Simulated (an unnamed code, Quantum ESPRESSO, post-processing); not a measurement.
# Gate doping of 1T-HfO2, 2 layers, AB stacking, part 4 of 8

Wanted: induced charge and band edges of 1T-HfO2, 2 layers, AB stacking beside a charged plate.

Quantum ESPRESSO 7.5; plane-wave DFT, PBE, GBRV ultrasoft pseudopotentials; geometry by the unnamed code with PAW datasets.

So far. Step 3 (SCF with pw.x: neutral sheet, no gate): The run needed 27 iterations to bring the estimated error under 1e-07 Ry. Step 6 (Bands along a path: neutral sheet, no gate): Along this path the valence top lies between K and Γ and the conduction bottom at M.

## 7. SCF with pw.x: charge -0.0364 e against a gate

gate = .true. adds a charged plate at zgate that balances tot_charge; a barrier (block_1 to block_2, block_height) keeps the electrons off it, and dipfield leaves the far side free of field. Negative tot_charge adds electrons. The total energies that the log prints beside a gate are not used here.

The input, g1.in:

```
&control
  prefix = 'g1'
  outdir = './out'
  pseudo_dir = './pseudo'
  calculation = 'scf'
  tprnfor = .true.
  tefield = .true.
  dipfield = .true.
  gate = .true.
/
&system
  ibrav = 0
  nat = 6
  ntyp = 2
  ecutwfc = 40
  ecutrho = 200
  occupations = 'smearing'
  smearing = 'fd'
  degauss = 0.004
  edir = 3
  emaxpos = 0.179185
  eopreg = 0.01
  eamp = 0.0
  zgate = 0.191185
  block = .true.
  block_1 = 0.125259
  block_2 = 0.25711
  block_height = 2.0
  tot_charge = -0.0364
  nbnd = 30
/
&electrons
  conv_thr = 1e-07
  mixing_beta = 0.4
  electron_maxstep = 120
  mixing_mode = 'local-TF'
  startingpot = 'file'
/
ATOMIC_SPECIES
  O   15.9990  o_pbe_v1.2.uspp.F.UPF
  Hf  178.4900  hf_pbe_v1.uspp.F.UPF
CELL_PARAMETERS angstrom
  3.26072337209420 0.00000000000000 -0.00000000000000
  -1.63036168604710 2.82386927494724 0.00000000000000
  -0.00000000000000 -0.00000000000000 30.33718175170000
ATOMIC_POSITIONS crystal
  O   0.666666666667 0.333333333333 0.400898875440
  Hf  -0.000000000000 -0.000000000000 0.432764560483
  O   0.333333333333 0.666666666667 0.463922571039
  O   0.000000000000 -0.000000000000 0.536077431475
  Hf  0.333333333333 0.666666666667 0.567235436266
  O   0.666666666667 0.333333333333 0.599101125296
K_POINTS automatic
  12 12 1 0 0 0
```

Run with:

```sh
cp -r out/g0.save out/g1.save
OMP_NUM_THREADS=1 mpirun -n 4 pw.x -nk 4 -in g1.in > g1.out
```

The program printed:

```text
[banner, memory and clock lines left out]
Program PWSCF v.7.5 starts
[citation notice left out]

[...]
Message from routine setup:
[...]
bravais-lattice index     =            0
     lattice parameter (alat)  =       6.1619  a.u.
     unit-cell volume          =    1885.0826 (a.u.)^3
     number of atoms/cell      =            6
     number of atomic types    =            2
     number of electrons       =        48.04
     number of Kohn-Sham states=           30
     kinetic-energy cutoff     =      40.0000  Ry
     charge density cutoff     =     200.0000  Ry
     scf convergence threshold =      1.0E-07
     mixing beta               =       0.4000
     number of iterations used =            8  local-TF  mixing
     Exchange-correlation= SLA  PW   PBE  PBE
                           (   1   4   3   4   0   0   0)

[...]
PseudoPot. # 1 for O  read from file:
     ./pseudo/o_pbe_v1.2.uspp.F.UPF
     Pseudo is Ultrasoft + core correction, Zval =  6.0
     Generated by new atomic code, or converted to UPF format
     Using radial grid of  737 points,  5 beta functions with:
                l(1) =   0
                l(2) =   0
                l(3) =   1
                l(4) =   1
                l(5) =   2
     Q(r) pseudized with  8 coefficients,  rinner =    0.900   0.900   0.900
                                                       0.900   0.900

     PseudoPot. # 2 for Hf read from file:
     ./pseudo/hf_pbe_v1.uspp.F.UPF
     Pseudo is Ultrasoft + core correction, Zval = 12.0
     Generated by new atomic code, or converted to UPF format
     Using radial grid of  921 points,  8 beta functions with:
                l(1) =   0
                l(2) =   0
                l(3) =   0
                l(4) =   1
                l(5) =   1
                l(6) =   2
                l(7) =   2
                l(8) =   3
     Q(r) pseudized with  6 coefficients,  rinner =    1.200   1.200   1.200
                                                       1.200   1.200   1.200
                                                       1.200

     atomic species   valence    mass     pseudopotential
     O                 6.00    15.99900     O ( 1.00)
     Hf               12.00   178.49000     Hf( 1.00)

      6 Sym. Ops. (no inversion) found ( 6 have fractional translation)

                                    s                        frac. trans.

      isym =  1     identity

 cryst.   s( 1) = (     1          0          0      )
                  (     0          1          0      )
                  (     0          0          1      )

 cart.    s( 1) = (  1.0000000  0.0000000  0.0000000 )
                  (  0.0000000  1.0000000  0.0000000 )
                  (  0.0000000  0.0000000  1.0000000 )

      isym =  2     120 deg rotation - cryst. axis [0,0,1]

 cryst.   s( 2) = (     0          1          0      )
                  (    -1         -1          0      )
                  (     0          0          1      )

 cart.    s( 2) = ( -0.5000000 -0.8660254  0.0000000 )
                  (  0.8660254 -0.5000000  0.0000000 )
                  (  0.0000000  0.0000000  1.0000000 )

      isym =  3     120 deg rotation - cryst. axis [0,0,-1]

 cryst.   s( 3) = (    -1         -1          0      )
                  (     1          0          0      )
                  (     0          0          1      )

 cart.    s( 3) = ( -0.5000000  0.8660254  0.0000000 )
                  ( -0.8660254 -0.5000000  0.0000000 )
                  (  0.0000000  0.0000000  1.0000000 )

      isym =  4     inv. 180 deg rotation - cart. axis [1,0,0]

 cryst.   s( 4) = (    -1          0          0      )
                  (     1          1          0      )
                  (     0          0          1      )

 cart.    s( 4) = ( -1.0000000  0.0000000  0.0000000 )
                  (  0.0000000  1.0000000  0.0000000 )
                  (  0.0000000  0.0000000  1.0000000 )

      isym =  5     inv. 180 deg rotation - cryst. axis [0,1,0]

 cryst.   s( 5) = (     1          1          0      )
                  (     0         -1          0      )
                  (     0          0          1      )

 cart.    s( 5) = (  0.5000000  0.8660254  0.0000000 )
                  (  0.8660254 -0.5000000  0.0000000 )
                  (  0.0000000  0.0000000  1.0000000 )

      isym =  6     inv. 180 deg rotation - cryst. axis [1,1,0]

 cryst.   s( 6) = (     0         -1          0      )
                  (    -1          0          0      )
                  (     0          0          1      )

 cart.    s( 6) = (  0.5000000 -0.8660254  0.0000000 )
                  ( -0.8660254 -0.5000000  0.0000000 )
                  (  0.0000000  0.0000000  1.0000000 )

[...]
number of k points=    19  Fermi-Dirac smearing, width (Ry)=  0.0040
[...]
Dense  grid:    89887 G-vectors     FFT dimensions: (  27,  27, 270)

     Smooth grid:    64611 G-vectors     FFT dimensions: (  27,  27, 240)

     Adding charged plate to compensate the charge of the system - add_gatefield
     see PRB 89, 245406 (2014), works only for 2D systems perpendicular to z
                                i.e. 3rd lattice vector is (0,0,c)

        prefactor of the potential in [Ha a.u.]:    -0.006955
               position of the gate within cell:     0.19118
[...]
Dipole               -0.4225 Ry au,         -1.0739 Debye
[...]
total energy              =    -454.37953434 Ry
     estimated scf accuracy    <       0.00000040 Ry

     iteration # 18     ecut=    40.00 Ry     beta= 0.40
[...]
[...]
------------------
[...]
negative rho (up, down):  2.222E-01 0.000E+00

[...]
Dipole               -0.4235 Ry au,         -1.0764 Debye
[...]
total energy              =    -454.37953429 Ry
     estimated scf accuracy    <       0.00000018 Ry

     iteration # 19     ecut=    40.00 Ry     beta= 0.40
[...]
[...]
------------------
[...]
negative rho (up, down):  2.222E-01 0.000E+00

[...]
Dipole               -0.4241 Ry au,         -1.0780 Debye
[...]
End of self-consistent calculation

          k = 0.0000 0.0000 0.0000 (  8083 PWs)   bands (ev):

   -63.2562 -63.0119 -32.1171 -31.8717 -31.6765 -31.6765 -31.4278 -31.4278
   -20.2354 -19.8972 -18.3619 -18.0156  -6.7867  -6.7526  -6.7526  -6.4709
    -6.4709  -5.7849  -4.1034  -3.4382  -3.4382  -3.1305  -3.1305  -3.0693
     2.0301   2.0301   2.2601   2.2984   2.2984   2.8193

     occupation numbers
     1.0000   1.0000   1.0000   1.0000   1.0000   1.0000   1.0000   1.0000
     1.0000   1.0000   1.0000   1.0000   1.0000   1.0000   1.0000   1.0000
     1.0000   1.0000   1.0000   1.0000   1.0000   1.0000   1.0000   1.0000
     0.0002   0.0002   0.0000   0.0000   0.0000   0.0000

          k = 0.0000 0.0962 0.0000 (  8051 PWs)   bands (ev):

   -63.2539 -63.0097 -32.1064 -31.8611 -31.7323 -31.6862 -31.4835 -31.4375
   -20.1265 -19.7900 -18.4263 -18.0869  -6.8164  -6.6692  -6.6549  -6.3871
    -6.3849  -5.7146  -4.0077  -3.7326  -3.5394  -3.4106  -3.2226  -2.9658
     2.0219   2.1894   2.2851   2.4606   2.4710   2.9830

     occupation numbers
     1.0000   1.0000   1.0000   1.0000   1.0000   1.0000   1.0000   1.0000
     1.0000   1.0000   1.0000   1.0000   1.0000   1.0000   1.0000   1.0000
     1.0000   1.0000   1.0000   1.0000   1.0000   1.0000   1.0000   1.0000
     0.0003   0.0000   0.0000   0.0000   0.0000   0.0000

[...]
the Fermi energy is     1.5716 ev

!    total energy              =    -454.37953428 Ry
     estimated scf accuracy    <       0.00000005 Ry
     smearing contrib. (-TS)   =      -0.00046962 Ry
     internal energy E=F+TS    =    -454.37906466 Ry

     The total energy is F=E-TS. E is the sum of the following terms:
     one-electron contribution =   -4816.51177674 Ry
     hartree contribution      =    2413.83261509 Ry
     xc contribution           =    -180.97306008 Ry
     ewald contribution        =    2137.24492311 Ry
     electric field correction =       0.00119899 Ry
     gate field correction     =      -7.97296503 Ry

     convergence has been achieved in  19 iterations

     negative rho (up, down):  2.222E-01 0.000E+00

     Forces acting on atoms (cartesian axes, Ry/au):

     atom    1 type  1   force =     0.00000000    0.00000000   -0.01004404
     atom    2 type  2   force =    -0.00000000   -0.00000000    0.01284380
     atom    3 type  1   force =     0.00000000    0.00000000   -0.00846721
     atom    4 type  1   force =     0.00000000    0.00000000    0.00081833
     atom    5 type  2   force =     0.00000000   -0.00000000    0.00761187
     atom    6 type  1   force =     0.00000000    0.00000000   -0.00276275
     The non-local contrib.  to forces
     atom    1 type  1   force =     0.00000000    0.00000000    0.64497928
     atom    2 type  2   force =     0.00000000   -0.00000000   -0.00846818
     atom    3 type  1   force =     0.00000000   -0.00000000   -0.69278889
     atom    4 type  1   force =     0.00000000   -0.00000000    0.65501168
     atom    5 type  2   force =     0.00000000   -0.00000000   -0.00792347
     atom    6 type  1   force =     0.00000000    0.00000000   -0.69995184
     The ionic contribution  to forces
     atom    1 type  1   force =    -0.00000000    0.00000000  -66.91097908
     atom    2 type  2   force =    -0.00000000    0.00000000  -80.32637928
     atom    3 type  1   force =     0.00000000   -0.00000000  -13.51373177
     atom    4 type  1   force =    -0.00000000    0.00000000   13.51373329
     atom    5 type  2   force =     0.00000000   -0.00000000   80.32637664
     atom    6 type  1   force =    -0.00000000    0.00000000   66.91098019
     The local contribution  to forces
     atom    1 type  1   force =    -0.00000000    0.00000000   66.17606296
     atom    2 type  2   force =    -0.00000000    0.00000000   80.19465816
     atom    3 type  1   force =     0.00000000   -0.00000000   14.12332601
     atom    4 type  1   force =     0.00000000    0.00000000  -14.22533849
     atom    5 type  2   force =     0.00000000   -0.00000000  -80.41916786
     atom    6 type  1   force =    -0.00000000    0.00000000  -66.26557884
     The core correction contribution to forces
     atom    1 type  1   force =    -0.00000000    0.00000000   -0.00216231
     atom    2 type  2   force =     0.00000000    0.00000000   -0.00085288
     atom    3 type  1   force =     0.00000000   -0.00000000    0.00269871
     atom    4 type  1   force =    -0.00000000    0.00000000   -0.00243034
     atom    5 type  2   force =    -0.00000000    0.00000000   -0.00089393
     atom    6 type  1   force =    -0.00000000    0.00000000    0.00252126
     The Hubbard contrib.    to forces
     atom    1 type  1   force =     0.00000000    0.00000000    0.00000000
     atom    2 type  2   force =     0.00000000    0.00000000    0.00000000
     atom    3 type  1   force =     0.00000000    0.00000000    0.00000000
     atom    4 type  1   force =     0.00000000    0.00000000    0.00000000
     atom    5 type  2   force =     0.00000000    0.00000000    0.00000000
     atom    6 type  1   force =     0.00000000    0.00000000    0.00000000
     The SCF correction term to forces
     atom    1 type  1   force =    -0.00000000   -0.00000000   -0.00039453
     atom    2 type  2   force =    -0.00000000   -0.00000000   -0.00030824
     atom    3 type  1   force =     0.00000000   -0.00000000    0.00009968
     atom    4 type  1   force =    -0.00000000    0.00000000   -0.00004199
     atom    5 type  2   force =    -0.00000000   -0.00000000   -0.00007910
     atom    6 type  1   force =     0.00000000   -0.00000000   -0.00009712

     Gate contribution to forces:
     atom    1 type  1   force =     0.00000000    0.00000000    0.04845767
     atom    2 type  2   force =     0.00000000    0.00000000    0.08627661
     atom    3 type  1   force =     0.00000000    0.00000000    0.03793708
     atom    4 type  1   force =     0.00000000    0.00000000    0.02589222
     atom    5 type  2   force =     0.00000000    0.00000000    0.04138197
     atom    6 type  1   force =     0.00000000    0.00000000    0.01537163

     Total force =     0.020094     Total SCF correction =     0.000527

[...]
```

Numbers from this step:

* Fermi energy: 1.572 eV

The run needed 19 iterations to bring the estimated error under 1e-07 Ry.

## 8. Density by pp.x

The input, g1.rho.in:

```
&inputpp
  prefix = 'g1'
  outdir = './out'
  filplot = 'g1.rho.dat'
  plot_num = 0
/
```

Run with:

```sh
OMP_NUM_THREADS=1 mpirun -n 4 pp.x -in g1.rho.in > g1.rho.out
```

Numbers from this step:

- electrons by integration: 48.04 e

The density integrates to 48.036 electrons, as the 48.04 of the input ask.

## 9. Electrostatic potential

The potential should show the barrier, the kink at the plate, the step of the dipole correction and a flat far side.

The input, g1.pot.in:

```
&inputpp
  prefix = 'g1'
  outdir = './out'
  filplot = 'g1.pot.dat'
  plot_num = 11
/
```

Run with:

```sh
OMP_NUM_THREADS=1 mpirun -n 4 pp.x -in g1.pot.in > g1.pot.out
```

The program printed:

```text
[banner, memory and clock lines left out]
Program POST-PROC v.7.5 starts
[citation notice left out]

[...]
./out/g1.save/

[...]
negative rho (up, down):  2.222E-01 0.000E+00

     Adding external electric field

     Computed dipole along edir(3) :
        Dipole               -0.4241 Ry au,         -1.0780 Debye
        Dipole field         -0.0028 Ry au,

        Potential amp.        0.3209 Ry
        Total length         56.7557 bohr

     Calling punch_plot, plot_num =  11

     Adding external electric field

     Computed dipole along edir(3) :
        Dipole               -0.4241 Ry au,         -1.0780 Debye
        Dipole field         -0.0028 Ry au,

        Potential amp.        0.3209 Ry
        Total length         56.7557 bohr

     Writing data to file  g1.pot.dat
     Message from routine chdens:
     namelist plot not found or invalid, exiting
```

The potential energy, planar mean oscillates, so the rows of the table below give means over windows of 2.02 Å about each position, cut where the curve ends. Its maxima inside the range that stand out by 2 % of the span (Å: eV): 5.4: 30.7, 7.4: 27.4, 10.8: 2.39, 13.1: -9.67, 15.2: 2.16, 17.2: -9.41. Its minima: 5.8: 26.3, 7.9: 0.552, 12.4: -13.2, 13.9: -13.4, 16.4: -13.2, 18.0: -12.8.

Electrostatic potential energy of an electron, with the sawtooth; zero at the Fermi level. The potential energy, planar mean by z; means over each step:

```
z (Å)  potential energy, planar mean (eV)
 1.01                                3.49
 3.03                                4.82
 5.05                                29.5
 7.07                                21.4
 9.09                                1.42
11.11                             -0.0880
13.13                               -11.5
15.15                               -1.88
17.17                               -11.2
19.19                               0.397
21.21                                3.48
23.23                                3.49
25.25                                3.49
27.27                                3.49
29.29                                3.49
```

## 10. Induced charge

The planar mean oscillates, so the rows of the table below give means over windows of 1 Å about each position, cut where the curve ends. Its maxima inside the range that stand out by 2 % of the span (Å: e/Å³): 11.5: 0.00249, 12.4: 0.00146, 13.1: 7.8e-6, 14.2: 1.4e-4, 15.7: 4.1e-4, 16.4: 4.9e-4, 17.3: 8.7e-6, 18.0: 1.3e-4. Its minima: 12.0: 0.00110, 12.9: -1.0e-4, 13.5: -1.9e-4, 14.7: -3.9e-4, 16.1: 2.8e-4, 17.0: -7.2e-5, 17.5: -5.8e-5.

The planar mean by z; means over each step:

```
z (Å)  planar mean (e/Å³)
    7             -6.1e-8
    8              2.1e-6
    9              3.0e-5
   10              2.8e-4
   11             0.00159
   12             0.00159
   13              8.4e-5
   14             -1.2e-5
   15             -1.2e-4
   16              3.8e-4
   17              3.9e-5
   18              7.6e-5
   19              1.6e-5
   20             -2.5e-6
   21             -2.3e-7
```

Running integral, electrons below z against z:

```
z (Å)  running integral, electrons below z (e/Å²)
    8                                      2.3e-7
    9                                      1.0e-5
   10                                      1.2e-4
   11                                      9.2e-4
   12                                     0.00292
   13                                     0.00360
   14                                     0.00355
   15                                     0.00339
   16                                     0.00364
   17                                     0.00387
   18                                     0.00389
   19                                     0.00396
   20                                     0.00395
   21                                     0.00395
   22                                     0.00395
   23                                     0.00395
   24                                     0.00395
   25                                     0.00395
   26                                     0.00395
   27                                     0.00395
   28                                     0.00395
   29                                     0.00395
   30                                     0.00395
```

[end of part 4 of 8]

[Logs are printed without paths, hosts, clocks, repeated set-up lines and the standing remarks that a program may print on its own settings, such as how far it seeks lower states.]

[Hosts, paths, dates, database ids (printed as entryN), source tags and the programs' standing remarks are cut or masked in the printed files.]

[Maps of the electrostatic potential energy from the unnamed code leave out the sawtooth potential of an applied field or a dipole correction, so their vacuum need not be flat; planar profiles and work functions include it.]
